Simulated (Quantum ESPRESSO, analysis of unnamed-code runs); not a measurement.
Computed results, one entry a study. Some values are withheld and marked by numbers in brackets.

## BN (F-43m):V_B-H1 (−2), modes by finite differences (Quantum ESPRESSO)

The cell holds 64 atoms: 31 B, 32 N and 1 H. Cell: a = 7.204 Å, b = 7.204 Å, c = 7.204 Å, α = 90.0°, β = 90.0°, γ = 90.0°. It derives from BN. Nearest the centre at fractional (0.500, 0.500, 0.500): H64 at 0.59 Å, N8 at 1.64 Å, N46 at 1.68 Å, N53 at 1.68 Å, N31 at 1.69 Å, B58 at 2.50 Å, B59 at 2.50 Å, B57 at 2.51 Å. The cell carries charge −2.

- method: Quantum ESPRESSO plane-wave DFT, PBE, JTH 2.0 PBE potentials; relaxation of all atoms of a defect supercell at fixed charge in a uniform background (and 2 further levels or steps)
- program: Quantum ESPRESSO 7.5 and analysis of the unnamed code runs 0.2.0
- settings of one run: cutoff 544.228 eV, 136 bands, potential files H: H.GGA_PBE-JTH.UPF, B: B.GGA_PBE-JTH.UPF, N: N.GGA_PBE-JTH.UPF, valence H: 1.0, B: 3.0, N: 5.0 e, potential kinds H: paw, B: paw, N: paw
- cost: 31 runs, 8.1 min in all on 4 MPI ranks of Arm Neoverse V1, shared host (the runs of this entry)
- notes: The cell carries charge −2 in a uniform background. Limits: harmonic modes at zero temperature, one cell at the zone centre, and PBE’s own bond lengths, which move frequencies by a few per cent; hydrogen in a bridge or a short hydrogen bond is strongly anharmonic, and modes on the outer displaced atoms depend on the cut.
- atoms displaced: 5
- highest modes: [1]
- highest mode lies on: H64, share 0.93

**Question.** What are the withheld values?

[1] highest modes (B31HN32 (V_B-H1)): 2868, 1203, 1199, 954 (2 modes) cm⁻¹. The highest mode lies at 2868 cm⁻¹, with a share of 0.93 on H64.

[Hosts, paths, dates, database ids (printed as entryN), source tags and the programs' standing remarks are cut or masked in the printed files.]
